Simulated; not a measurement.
# Dielectric response of SrTe (001) films, part 3 of 4

How well do thin rocksalt SrTe (001) films screen a perpendicular field?

Plane-wave DFT, PBEsol, built-in PAW.

So far. Step 10 (Atoms held, 10 atoms, units 5, field 0.1 V/Å): The dipole is 0.176 e·Å, and the gap on the mesh 1.659 eV. Step 11 (Single point, 10 atoms, units 5, field -0.1 V/Å): The dipole is -0.176 e·Å, and the gap on the mesh 1.659 eV.

### Step 12. Response with the atoms held, 10 atoms, units 5

This step: plane-wave DFT, PBEsol, built-in PAW; response to a field along the normal, atoms held.

Local field over the applied field, running mean. From the potentials at -0.1 and 0.1 V/Å; running mean over 3.33 Å, taken twice. The local field over applied field by z:

| z (Å) | local field over applied field |
| --- | --- |
| 5 | 0.938 |
| 6 | 0.815 |
| 7 | 0.619 |
| 8 | 0.401 |
| 9 | 0.240 |
| 10 | 0.164 |
| 11 | 0.153 |
| 12 | 0.158 |
| 13 | 0.162 |
| 14 | 0.163 |
| 15 | 0.161 |
| 16 | 0.161 |
| 17 | 0.162 |
| 18 | 0.163 |
| 19 | 0.160 |
| 20 | 0.155 |
| 21 | 0.156 |
| 22 | 0.207 |
| 23 | 0.340 |
| 24 | 0.547 |
| 25 | 0.759 |
| 26 | 0.908 |
| 27 | 0.976 |

The induced dipole is that of a conductor 14.35 Å thick.

### Step 13. Relaxing in the field, 10 atoms, units 5, field 0.05 V/Å

This step: plane-wave DFT, PBEsol, built-in PAW.

The same pair of relaxations in the field for this thickness.

The input, input.yaml:

```yaml
crystal:
  lattice:
    - [4.70933116, 0.0, 0.0]
    - [0.0, 4.70933116, 0.0]
    - [0.0, 0.0, 31.32]
  atoms:
    - { symbol: Sr, position: [0.5, 0.5, 0.292494358] }
    - { symbol: Te, position: [0.0, 0.0, 0.287815242] }
    - { symbol: Sr, position: [0.0, 0.0, 0.3939349205] }
    - { symbol: Te, position: [0.5, 0.5, 0.3953325254] }
    - { symbol: Sr, position: [0.5, 0.5, 0.5000000084] }
    - { symbol: Te, position: [0.0, 0.0, 0.4999999911] }
    - { symbol: Sr, position: [0.0, 0.0, 0.6060650897] }
    - { symbol: Te, position: [0.5, 0.5, 0.6046674617] }
    - { symbol: Sr, position: [0.5, 0.5, 0.7075056493] }
    - { symbol: Te, position: [0.0, 0.0, 0.7121847539] }
kpoints:
  mp_grid: { grid: [6, 6, 1] }
hamiltonian:
  xc: pbesol
scf:
  occupations: { method: fixed }
  convergence: { dr2_threshold: 1.0e-10 }
efield:
  axis: 3
  dipole_correction: true
  ramp_position: 0.97
  ramp_width: 0.06
  amplitude: 0.05
relax:
  f_tol: 0.0006
  max_steps: 70
output:
  write_potential: true
  write_density: true
  volumetric_format: npy
```

The run is started by

```sh
dft run input.yaml --threads 4 --pin off --max-ram 8192MiB --backend cpu --events-out ev --progress --plain --runs-dir out
```

Numbers of over 12 decimals in the logs are rounded to 6 here.

Log:

```text
[...]
Crystal: 10 atoms, lattice volume = 694.609 Å³
Basis set: ecut = 420 eV, 13553 PW (Γ), exchange–correlation on 64×64×432 points (8 copies of the dense FFT grid, shifted against one another)
Bands: 78, of which v1, the nominal top of the filled ones, is band 65 counted from 1 (64 counted from 0)
Symmetry: 8 space group operations
k-points: 10 of 36
[...]
- { symbol: Sr, position: [0, 0, 0.393967] }
    - { symbol: Te, position: [0.500000, 0.500000, 0.395320] }
    - { symbol: Sr, position: [0.500000, 0.500000, 0.500090] }
    - { symbol: Te, position: [-1.0602149849453123e-19, 0, 0.499918] }
    - { symbol: Sr, position: [0, 0, 0.606101] }
    - { symbol: Te, position: [0.500000, 0.500000, 0.604652] }
    - { symbol: Sr, position: [0.500000, 0.500000, 0.707625] }
    - { symbol: Te, position: [-1.768568120079231e-19, 0, 0.712048] }
[key lines of the parts left out:]
SCF converged after 8 iterations
Free energy (F): -51985.120056 eV
Fermi energy:    1.383843 eV
Dipole field:    D = 0.025373 V/Å  (p = 0.097397 e·Å, saw-weighted, corrected)
```

Run time: 46 s. Hardware: 4 threads of Arm Neoverse V1, shared host; peak memory 1.4 GiB.

Hardly anything moved in the relaxation; the energy changed by under 0.2 meV an atom.

The relaxation took 3 steps and lowered the energy by 2.4e-4 eV; the largest force on the free atoms ends at 4.7e-4 eV/Å.

The dipole is 0.0974 e·Å, and the gap on the mesh 1.712 eV.

### Step 14. Relaxing in the field, 10 atoms, units 5, field -0.05 V/Å

The opposite sign, again from the field-free geometry; the difference of the two cancels what relaxes without a field.

input.yaml, as its differences from that of step 13:

```diff
@@ -28,3 +28,3 @@
   ramp_width: 0.06
-  amplitude: 0.05
+  amplitude: -0.05
 relax:
```

Log:

```text
[...]
Crystal: 10 atoms, lattice volume = 694.609 Å³
Basis set: ecut = 420 eV, 13553 PW (Γ), exchange–correlation on 64×64×432 points (8 copies of the dense FFT grid, shifted against one another)
Bands: 78, of which v1, the nominal top of the filled ones, is band 65 counted from 1 (64 counted from 0)
Symmetry: 8 space group operations
k-points: 10 of 36
[...]
- { symbol: Sr, position: [0, 0, 0.393899] }
    - { symbol: Te, position: [0.500000, 0.500000, 0.395348] }
    - { symbol: Sr, position: [0.500000, 0.500000, 0.499910] }
    - { symbol: Te, position: [1.0604378789147698e-19, 0, 0.500082] }
    - { symbol: Sr, position: [0, 0, 0.606033] }
    - { symbol: Te, position: [0.500000, 0.500000, 0.604680] }
    - { symbol: Sr, position: [0.500000, 0.500000, 0.707392] }
    - { symbol: Te, position: [1.8356353156472928e-19, 0, 0.712327] }
[key lines of the parts left out:]
SCF converged after 8 iterations
Free energy (F): -51985.120056 eV
Fermi energy:    1.383843 eV
Dipole field:    D = -0.025373 V/Å  (p = -0.097398 e·Å, saw-weighted, corrected)
```

The job ended after 46 s (4 threads; peak memory 1.4 GiB; 3 min of CPU time).

Hardly anything moved in the relaxation; the energy changed by under 0.2 meV an atom.

The relaxation took 3 steps and lowered the energy by 2.4e-4 eV; the largest force on the free atoms ends at 4.7e-4 eV/Å.

The dipole is -0.0974 e·Å, and the gap on the mesh 1.712 eV.

### Step 15. Response with the atoms relaxed, 10 atoms, units 5

This step: plane-wave DFT, PBEsol, built-in PAW; response to a field along the normal, atoms relaxed.

Local field over the applied field, running mean. From the potentials at -0.05 and 0.05 V/Å; running mean over 3.33 Å, taken twice. Table of local field over applied field by z:

z (Å), local field over applied field and a bar:
```
        5      0.921 ############################
        6      0.833 ##########################
        7      0.563 #################
        8      0.321 ##########
        9      0.041 #
       10      0.051 #
       11      0.065 ##
       12      0.118 ###
       13      0.116 ###
       14      0.098 ###
       15      0.080 ##
       16      0.049 #
       17      0.091 ##
       18      0.106 ###
       19      0.162 #####
       20      0.069 ##
       21      0.048 #
       22      0.015 
       23      0.261 ########
       24      0.479 ###############
       25      0.739 #######################
       26      0.911 ############################
       27      0.972 ##############################
```

The induced dipole is that of a conductor 15.89 Å thick.

### Step 16. Relaxation, 16 atoms, units 8

This step: plane-wave DFT, PBEsol, built-in PAW.

System of this step: SrTe (001), 8 units. The cell holds 16 atoms: 8 Sr and 8 Te. Cell: a = 4.709 Å, b = 4.709 Å, c = 41.310 Å, α = 90.0°, β = 90.0°, γ = 90.0°. It derives from SrTe (rocksalt SrTe). Vacuum lies along c.

The next thickness, treated alike, so that differences show the interior and the faces cancel.

The input, input.yaml:

```yaml
crystal:
  lattice:
    - [4.70933116, 0.0, 0.0]
    - [0.0, 4.70933116, 0.0]
    - [0.0, 0.0, 41.31]
  atoms:
    - { symbol: Sr, position: [0.5, 0.5, 0.2178649237] }
    - { symbol: Te, position: [0.0, 0.0, 0.2178649237] }
    - { symbol: Sr, position: [0.0, 0.0, 0.2984749455] }
    - { symbol: Te, position: [0.5, 0.5, 0.2984749455] }
    - { symbol: Sr, position: [0.5, 0.5, 0.3790849673] }
    - { symbol: Te, position: [0.0, 0.0, 0.3790849673] }
    - { symbol: Sr, position: [0.0, 0.0, 0.4596949891] }
    - { symbol: Te, position: [0.5, 0.5, 0.4596949891] }
    - { symbol: Sr, position: [0.5, 0.5, 0.5403050109] }
    - { symbol: Te, position: [0.0, 0.0, 0.5403050109] }
    - { symbol: Sr, position: [0.0, 0.0, 0.6209150327] }
    - { symbol: Te, position: [0.5, 0.5, 0.6209150327] }
    - { symbol: Sr, position: [0.5, 0.5, 0.7015250545] }
    - { symbol: Te, position: [0.0, 0.0, 0.7015250545] }
    - { symbol: Sr, position: [0.0, 0.0, 0.7821350763] }
    - { symbol: Te, position: [0.5, 0.5, 0.7821350763] }
kpoints:
  mp_grid: { grid: [6, 6, 1] }
hamiltonian:
  xc: pbesol
scf:
  occupations: { method: fixed }
  convergence: { dr2_threshold: 1.0e-09 }
efield:
  axis: 3
  dipole_correction: true
  ramp_position: 0.97
  ramp_width: 0.06
relax:
  f_tol: 0.003
  max_steps: 100
output:
  eigenvalues: true
  dos: { projected: true, e_range: [-7, 7] }
  write_potential: true
  write_density: true
  volumetric_format: npy
checkpoint:
  write: rel8.run
  compress: false
  write_wavefunctions: false
```

Log:

```text
[...]
Crystal: 16 atoms, lattice volume = 916.165 Å³
Basis set: ecut = 420 eV, 17899 PW (Γ), exchange–correlation on 64×64×576 points (8 copies of the dense FFT grid, shifted against one another)
Bands: 125, of which v1, the nominal top of the filled ones, is band 104 counted from 1 (103 counted from 0)
Symmetry: 8 space group operations
k-points: 10 of 36
[...]
- { symbol: Sr, position: [0.5, 0.5, 0.540040] }
    - { symbol: Te, position: [0, 0.0, 0.539775] }
    - { symbol: Sr, position: [0, 0.0, 0.619438] }
    - { symbol: Te, position: [0.5, 0.5, 0.619952] }
    - { symbol: Sr, position: [0.5, 0.5, 0.700226] }
    - { symbol: Te, position: [0, 0.0, 0.698955] }
    - { symbol: Sr, position: [0, 0.0, 0.776968] }
    - { symbol: Te, position: [0.5, 0.5, 0.780624] }
[key lines of the parts left out:]
SCF converged after 8 iterations
Free energy (F): -83176.744356 eV
Fermi energy:    2.641963 eV
Dipole field:    D = -0.000001 V/Å  (p = -0.000003 e·Å, saw-weighted, corrected)
Work function:   Φ+ = 4.5195 eV   Φ− = 4.5195 eV
```

Elapsed: 4 min, on 4 threads; peak memory 2.6 GiB; 16 min of CPU time.

Relaxation path:

| step | energy less that of the first step (eV) | largest force component (eV/Å) |
| --- | --- | --- |
| 1 | 0.0000 | 0.3743 |
| 2 | -0.0507 | 0.1271 |
| 3 | -0.0622 | 0.0129 |
| 4 | -0.0626 | 0.0031 |
| 5 | -0.0626 | 0.0002 |

The run keeps the 8 symmetry operations that it works with, so distortions that break them were not tested.

The atoms that moved most (Å):

| atom | dx | dy | dz | length |
| --- | --- | --- | --- | --- |
| Sr15 | 0.000 | 0.000 | -0.213 | 0.213 |
| Sr1 | 0.000 | 0.000 | 0.213 | 0.213 |
| Te14 | 0.000 | 0.000 | -0.106 | 0.106 |
| Te4 | 0.000 | 0.000 | 0.106 | 0.106 |
| Te16 | 0.000 | 0.000 | -0.062 | 0.062 |
| Te2 | 0.000 | 0.000 | 0.062 | 0.062 |
| Sr5 | 0.000 | 0.000 | 0.061 | 0.061 |
| Sr11 | 0.000 | 0.000 | -0.061 | 0.061 |

Running mean over 3.33 Å of the planar mean; the ramp of the sawtooth is left out. The electron's electrostatic potential energy less the highest filled level by z:

| z (Å) | electron's electrostatic potential energy less the highest filled level (eV) |
| --- | --- |
| 4 | 4.52 |
| 5 | 4.51 |
| 6 | 4.37 |
| 7 | 2.97 |
| 8 | -0.732 |
| 9 | -2.05 |
| 10 | -2.18 |
| 11 | -2.56 |
| 12 | -2.15 |
| 13 | -2.12 |
| 14 | -2.09 |
| 15 | -2.11 |
| 16 | -2.10 |
| 17 | -2.24 |
| 18 | -2.19 |
| 19 | -2.10 |
| 20 | -2.16 |
| 21 | -2.18 |
| 22 | -2.10 |
| 23 | -2.14 |
| 24 | -2.27 |
| 25 | -2.12 |
| 26 | -2.09 |
| 27 | -2.10 |
| 28 | -2.14 |
| 29 | -2.12 |
| 30 | -2.36 |
| 31 | -2.35 |
| 32 | -2.10 |
| 33 | -1.51 |
| 34 | 1.98 |
| 35 | 4.19 |
| 36 | 4.49 |
| 37 | 4.52 |

The relaxation took 5 steps and lowered the energy by 0.063 eV; the largest force on the free atoms ends at 1.5e-4 eV/Å.

The gap is 1.66 eV, with the valence edge 4.52 eV and the conduction edge 2.86 eV under the upper vacuum level.

### Step 17. Single point, 16 atoms, units 8, field 0.1 V/Å

The input, input.yaml:

```yaml
crystal:
  lattice:
    - [4.70933116, 0.0, 0.0]
    - [0.0, 4.70933116, 0.0]
    - [0.0, 0.0, 41.31]
  atoms:
    - { symbol: Sr, position: [0.5, 0.5, 0.2230321867] }
    - { symbol: Te, position: [0.0, 0.0, 0.2193763922] }
    - { symbol: Sr, position: [0.0, 0.0, 0.2997741289] }
    - { symbol: Te, position: [0.5, 0.5, 0.3010454935] }
    - { symbol: Sr, position: [0.5, 0.5, 0.380562418] }
    - { symbol: Te, position: [0.0, 0.0, 0.3800482342] }
    - { symbol: Sr, position: [0.0, 0.0, 0.4599598257] }
    - { symbol: Te, position: [0.5, 0.5, 0.460225077] }
    - { symbol: Sr, position: [0.5, 0.5, 0.5400401769] }
    - { symbol: Te, position: [0.0, 0.0, 0.5397749227] }
    - { symbol: Sr, position: [0.0, 0.0, 0.6194375845] }
    - { symbol: Te, position: [0.5, 0.5, 0.6199517652] }
    - { symbol: Sr, position: [0.5, 0.5, 0.7002258721] }
    - { symbol: Te, position: [0.0, 0.0, 0.6989545032] }
    - { symbol: Sr, position: [0.0, 0.0, 0.7769678132] }
    - { symbol: Te, position: [0.5, 0.5, 0.780623606] }
kpoints:
  mp_grid: { grid: [6, 6, 1] }
hamiltonian:
  xc: pbesol
scf:
  occupations: { method: fixed }
  convergence: { dr2_threshold: 1.0e-10 }
efield:
  axis: 3
  dipole_correction: true
  ramp_position: 0.97
  ramp_width: 0.06
  amplitude: 0.1
output:
  write_potential: true
  write_density: true
  volumetric_format: npy
```

Log:

```text
[...]
Crystal: 16 atoms, lattice volume = 916.165 Å³
Basis set: ecut = 420 eV, 17899 PW (Γ)
Bands: 125, of which v1, the nominal top of the filled ones, is band 104 counted from 1 (103 counted from 0)
Symmetry: 8 space group operations
k-points: 10 of 36
[...]
k-point 0: bands = [... 100 lower, 2.5722, 2.5722, 2.7490, 2.7490, 4.2447, 4.4090, 4.5778, 4.8030, ... 17 higher]
  k-point 1: bands = [... 100 lower, 2.2367, 2.3181, 2.4306, 2.5021, 4.8151, 4.9715, 5.1201, 5.2965, ... 17 higher]
  k-point 2: bands = [... 100 lower, 1.8945, 1.9338, 2.1205, 2.1237, 5.6404, 5.9423, 5.9933, 6.0051, ... 17 higher]
  k-point 9: bands = [... 100 lower, 1.9105, 1.9105, 2.0069, 2.3456, 4.3814, 4.3814, 4.7787, 4.7787, ... 17 higher]
[key lines of the parts left out:]
SCF converged after 14 iterations
Free energy (F): -83176.758260 eV
Fermi energy:    2.748990 eV
Dipole field:    D = 0.054805 V/Å  (p = 0.277479 e·Å, saw-weighted, corrected)
```

The job ended after 69 s (4 threads; peak memory 2.7 GiB; 4.6 min of CPU time).

The dipole is 0.277 e·Å, and the gap on the mesh 1.496 eV.

### Step 18. Atoms held, 16 atoms, units 8, field -0.1 V/Å

input.yaml, as its differences from that of step 17:

```diff
@@ -34,3 +34,3 @@
   ramp_width: 0.06
-  amplitude: 0.1
+  amplitude: -0.1
 output:
```

Log:

```text
[...]
Crystal: 16 atoms, lattice volume = 916.165 Å³
Basis set: ecut = 420 eV, 17899 PW (Γ)
Bands: 125, of which v1, the nominal top of the filled ones, is band 104 counted from 1 (103 counted from 0)
Symmetry: 8 space group operations
k-points: 10 of 36
[...]
k-point 0: bands = [... 100 lower, 2.5722, 2.5722, 2.7490, 2.7490, 4.2447, 4.4090, 4.5778, 4.8030, ... 17 higher]
  k-point 1: bands = [... 100 lower, 2.2367, 2.3181, 2.4306, 2.5021, 4.8151, 4.9715, 5.1201, 5.2965, ... 17 higher]
  k-point 2: bands = [... 100 lower, 1.8945, 1.9338, 2.1205, 2.1237, 5.6404, 5.9423, 5.9933, 6.0051, ... 17 higher]
  k-point 9: bands = [... 100 lower, 1.9105, 1.9105, 2.0069, 2.3456, 4.3814, 4.3814, 4.7787, 4.7787, ... 17 higher]
[key lines of the parts left out:]
SCF converged after 14 iterations
Free energy (F): -83176.758260 eV
Fermi energy:    2.748991 eV
Dipole field:    D = -0.054805 V/Å  (p = -0.277478 e·Å, saw-weighted, corrected)
```

Wall time 69 s (4 threads); peak memory 2.7 GiB; 4.5 min of CPU time.

The dipole is -0.277 e·Å, and the gap on the mesh 1.496 eV.

### Step 19. Response with the atoms held, 16 atoms, units 8

This step: plane-wave DFT, PBEsol, built-in PAW; response to a field along the normal, atoms held.

Local field over the applied field, running mean. From the potentials at -0.1 and 0.1 V/Å; running mean over 3.33 Å, taken twice. Local field over applied field against z:

z (Å), local field over applied field and a bar from the least value:
```
        6      0.824 ##########################
        8      0.411 ##########
       10      0.166 
       12      0.158 
       14      0.163 
       16      0.161 
       18      0.162 
       20      0.162 
       22      0.162 
       24      0.162 
       26      0.162 
       28      0.163 
       30      0.154 
       32      0.212 ##
       34      0.561 ################
       36      0.914 ##############################
```

The induced dipole is that of a conductor 22.64 Å thick.

### Step 20. Field on, atoms free, 16 atoms, units 8, field 0.05 V/Å

This step: plane-wave DFT, PBEsol, built-in PAW.

The same pair of relaxations in the field for this thickness.

input.yaml, as its differences from that of step 18:

```diff
@@ -34,3 +34,6 @@
   ramp_width: 0.06
-  amplitude: -0.1
+  amplitude: 0.05
+relax:
+  f_tol: 0.0006
+  max_steps: 70
 output:
```

Log:

```text
[...]
Crystal: 16 atoms, lattice volume = 916.165 Å³
Basis set: ecut = 420 eV, 17899 PW (Γ), exchange–correlation on 64×64×576 points (8 copies of the dense FFT grid, shifted against one another)
Bands: 125, of which v1, the nominal top of the filled ones, is band 104 counted from 1 (103 counted from 0)
Symmetry: 8 space group operations
k-points: 10 of 36
[...]
- { symbol: Te, position: [0.5, 0.5, 0.460184] }
    - { symbol: Sr, position: [0.5, 0.5, 0.540088] }
    - { symbol: Te, position: [0, 0.0, 0.539736] }
    - { symbol: Sr, position: [0, 0.0, 0.619497] }
    - { symbol: Te, position: [0.5, 0.5, 0.619901] }
    - { symbol: Sr, position: [0.5, 0.5, 0.700257] }
    - { symbol: Te, position: [0, 0.0, 0.698941] }
    - { symbol: Sr, position: [0, 0.0, 0.777057] }
    - { symbol: Te, position: [0.5, 0.5, 0.780525] }
[key lines of the parts left out:]
SCF converged after 8 iterations
Free energy (F): -83176.748169 eV
Fermi energy:    2.655108 eV
Dipole field:    D = 0.030119 V/Å  (p = 0.152493 e·Å, saw-weighted, corrected)
```

Run time: 2 min. Hardware: 4 threads; peak memory 2.5 GiB.

The relaxation took 3 steps and lowered the energy by 3.4e-4 eV; the largest force on the free atoms ends at 4.5e-4 eV/Å.

The dipole is 0.152 e·Å, and the gap on the mesh 1.645 eV.

### Step 21. Relaxing in the field, 16 atoms, units 8, field -0.05 V/Å

The opposite sign, again from the field-free geometry; the difference of the two cancels what relaxes without a field.

input.yaml, as its differences from that of step 20:

```diff
@@ -34,3 +34,3 @@
   ramp_width: 0.06
-  amplitude: 0.05
+  amplitude: -0.05
 relax:
```

Log:

```text
[...]
Crystal: 16 atoms, lattice volume = 916.165 Å³
Basis set: ecut = 420 eV, 17899 PW (Γ), exchange–correlation on 64×64×576 points (8 copies of the dense FFT grid, shifted against one another)
Bands: 125, of which v1, the nominal top of the filled ones, is band 104 counted from 1 (103 counted from 0)
Symmetry: 8 space group operations
k-points: 10 of 36
[...]
- { symbol: Te, position: [0.5, 0.5, 0.460264] }
    - { symbol: Sr, position: [0.5, 0.5, 0.539994] }
    - { symbol: Te, position: [0, 0.0, 0.539816] }
    - { symbol: Sr, position: [0, 0.0, 0.619384] }
    - { symbol: Te, position: [0.5, 0.5, 0.620006] }
    - { symbol: Sr, position: [0.5, 0.5, 0.700202] }
    - { symbol: Te, position: [0, 0.0, 0.698977] }
    - { symbol: Sr, position: [0, 0.0, 0.776890] }
    - { symbol: Te, position: [0.5, 0.5, 0.780733] }
[key lines of the parts left out:]
SCF converged after 8 iterations
Free energy (F): -83176.748169 eV
Fermi energy:    2.655108 eV
Dipole field:    D = -0.030119 V/Å  (p = -0.152493 e·Å, saw-weighted, corrected)
```

The job ended after 2 min (4 threads; peak memory 2.5 GiB; 8.1 min of CPU time).

The relaxation took 3 steps and lowered the energy by 3.4e-4 eV; the largest force on the free atoms ends at 4.5e-4 eV/Å.

The dipole is -0.152 e·Å, and the gap on the mesh 1.645 eV.

### Step 22. Response with the atoms relaxed, 16 atoms, units 8

This step: plane-wave DFT, PBEsol, built-in PAW; response to a field along the normal, atoms relaxed.

[end of part 3 of 4]

[Logs are printed without paths, hosts, clocks, repeated set-up lines and the standing remarks that a program may print on its own settings, such as how far it seeks lower states.]

[Hosts, paths, dates, database ids (printed as entryN), source tags and the programs' standing remarks are cut or masked in the printed files.]

[Maps of the electrostatic potential energy from the program leave out the sawtooth potential of an applied field or a dipole correction, so their vacuum need not be flat; planar profiles and work functions include it.]
